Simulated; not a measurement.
## Pd(110): dipole of the cell against applied field, fitted and tested on a withheld row

System: Pd(110), 7 Pd in the cell. Cell as run: a = 3.890, b = 2.751, c = 26.252 Å, angles 90.0, 90.0, 90.0°, 7 atoms. From the study “How Pd(110) screens a field”.

Method: plane-wave DFT, LDA, built-in PAW (set soft_1); screening of a field by a metal slab; PAW set soft_1. The program's warnings: xc potential rough in thin density. The atoms are held at bulk positions with the tabulated experimental lattice constant.

Results; the value marked ? is withheld:

```tsv
applied field (V/Å)	dipole of the cell (e·Å)
-0.2	-0.1305
-0.1	-0.0652
-0.05	-0.0326
0	0.0000
0.05	0.0326
0.1	0.0652
0.2	?
0.4	0.2610
```

Q: What dipole of the cell should the row at applied field = 0.2 V/Å hold? Fit a suitable law to the other rows.

**Law.** In a weak field the induced dipole is proportional to the field, so the points should lie on a straight line whose intercept is the permanent dipole. In symbols, p = c0 + c1 F, with dipole of the cell in e·Å.

**Fit.** Least squares on 7 rows: the means are 0.0285714 for F and 0.0186429 for the value; the sums about the means are Sxx = 0.219286 and Sxy = 0.143071. So c1 = Sxy/Sxx = 0.652443 and c0 = 0.0186429 − c1 × 0.0285714 = 1.6287e-6.

```tsv
applied field (V/Å)	computed	fit	computed − fit
-0.2	-0.1305	-0.13049	-0.00001
-0.1	-0.0652	-0.06524	0.00004
-0.05	-0.0326	-0.03262	0.00002
0	0.0000	0.00000	0.00000
0.05	0.0326	0.03262	-0.00002
0.1	0.0652	0.06525	-0.00005
0.4	0.2610	0.26098	0.00002
```

The slope, 0.652 e Å²/V, is the response of the cell; times 14.40 eV Å it is a polarisability volume α of 9.39 Å³. Over the cell's area of 10.7 Å², 4πα/A = 11 Å, which in a slab model is d (1 − 1/ε).

**Prediction.** At applied field = 0.2 V/Å the law predicts 0.13049 e·Å. The computed value is 0.1305 e·Å, within one unit of its last digit of the prediction. The row lies between fitted rows, so this is an interpolation. The miss is of the size of the rounding of the printed values.

Measured cost of this study's runs, whether or not they are used above (SCF, LDA, Pd, 7 atoms, k-mesh 14×18×1, cutoff 420 eV): 8 runs, 2.3 to 2.4 min each, on 4 threads of Arm Neoverse N1, shared host.

[Logs are printed without paths, hosts, clocks, repeated set-up lines and the standing remarks that a program may print on its own settings, such as how far it seeks lower states.]

[Hosts, paths, dates, database ids (printed as entryN), source tags and the programs' standing remarks are cut or masked in the printed files.]

[Maps of the electrostatic potential energy from the program leave out the sawtooth potential of an applied field or a dipole correction, so their vacuum need not be flat; planar profiles and work functions include it.]
